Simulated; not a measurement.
Records of electronic-structure calculations.

**Simulated STM of Rh(100)-c(2x2)-Pb surface alloy**

The cell holds 8 atoms: 7 Rh and 1 Pb. Its edges and angles: a = 3.800 Å, b = 3.800 Å, c = 23.064 Å, α = 90.0°, β = 90.0°, γ = 90.0°. Vacuum lies along c.

```yaml
method: plane-wave DFT, LDA, built-in PAW; Tersoff-Hamann images (and 1 further level or step)
program: unnamed code
settings_of_one_run: cutoff 420 eV, 16×16×1 k-mesh, Fermi-Dirac occupations, smearing width 0.05 eV, surface Rh(100)-c(2x2)-Pb surface alloy, biases (-0.1, -0.5, -1, 0.1, 0.5, 1) V, heights (3, 4.5) Å
cost: 4 runs, 9.4 min in all on 2 threads of Arm Neoverse N1, shared host (the runs of this entry)
notes: The program’s warnings: published levels not confirmed and xc potential rough in thin density. Windows of 0.1 eV or less hold few states of the mesh, so their images are sensitive to sampling. The in-plane cell was held at the value typed in, not relaxed. Spin-orbit coupling is left out, which matters for the bands of elements this heavy.
work_function: 4.40 eV
filled_states_sample_bias_minus_0p1_v_setpoint_the_mean_density_at_3_a: corrugation 0.14 Å, highest over Pb
filled_states_sample_bias_minus_0p1_v_setpoint_the_mean_density_at_4p5_a: corrugation 0.051 Å, highest over Rh
filled_states_sample_bias_minus_0p5_v_setpoint_the_mean_density_at_3_a: corrugation 0.16 Å, highest over Rh
filled_states_sample_bias_minus_0p5_v_setpoint_the_mean_density_at_4p5_a: corrugation 0.14 Å, highest over Rh
filled_states_sample_bias_minus_1_v_setpoint_the_mean_density_at_3_a: corrugation 0.14 Å, highest over Rh
filled_states_sample_bias_minus_1_v_setpoint_the_mean_density_at_4p5_a: corrugation 0.10 Å, highest over Rh
empty_states_sample_bias_plus_0p1_v_setpoint_the_mean_density_at_3_a: corrugation 0.18 Å, highest over Rh
empty_states_sample_bias_plus_0p1_v_setpoint_the_mean_density_at_4p5_a: corrugation 0.14 Å, highest over Rh
empty_states_sample_bias_plus_0p5_v_setpoint_the_mean_density_at_3_a: corrugation 0.23 Å, highest over Pb
empty_states_sample_bias_plus_0p5_v_setpoint_the_mean_density_at_4p5_a: corrugation 0.044 Å, highest over Pb
empty_states_sample_bias_plus_1_v_setpoint_the_mean_density_at_3_a: corrugation 0.14 Å, highest over Pb
empty_states_sample_bias_plus_1_v_setpoint_the_mean_density_at_4p5_a: corrugation 0.055 Å, highest over Rh
```

The bright spots lie over Pb or, by bias and height, over Rh in the filled states and over Rh or, by bias and height, over Pb in the empty states, with corrugations from 0.044 to 0.23 Å. Between 3 and 5 Å the density falls as exp(−2κz) with κ from 1.08 to 1.22 Å⁻¹, so the current drops by a factor of 8.7 to 11 per ångström.

[Logs are printed without paths, hosts, clocks, repeated set-up lines and the standing remarks that a program may print on its own settings, such as how far it seeks lower states.]

[Hosts, paths, dates, database ids (printed as entryN), source tags and the programs' standing remarks are cut or masked in the printed files.]
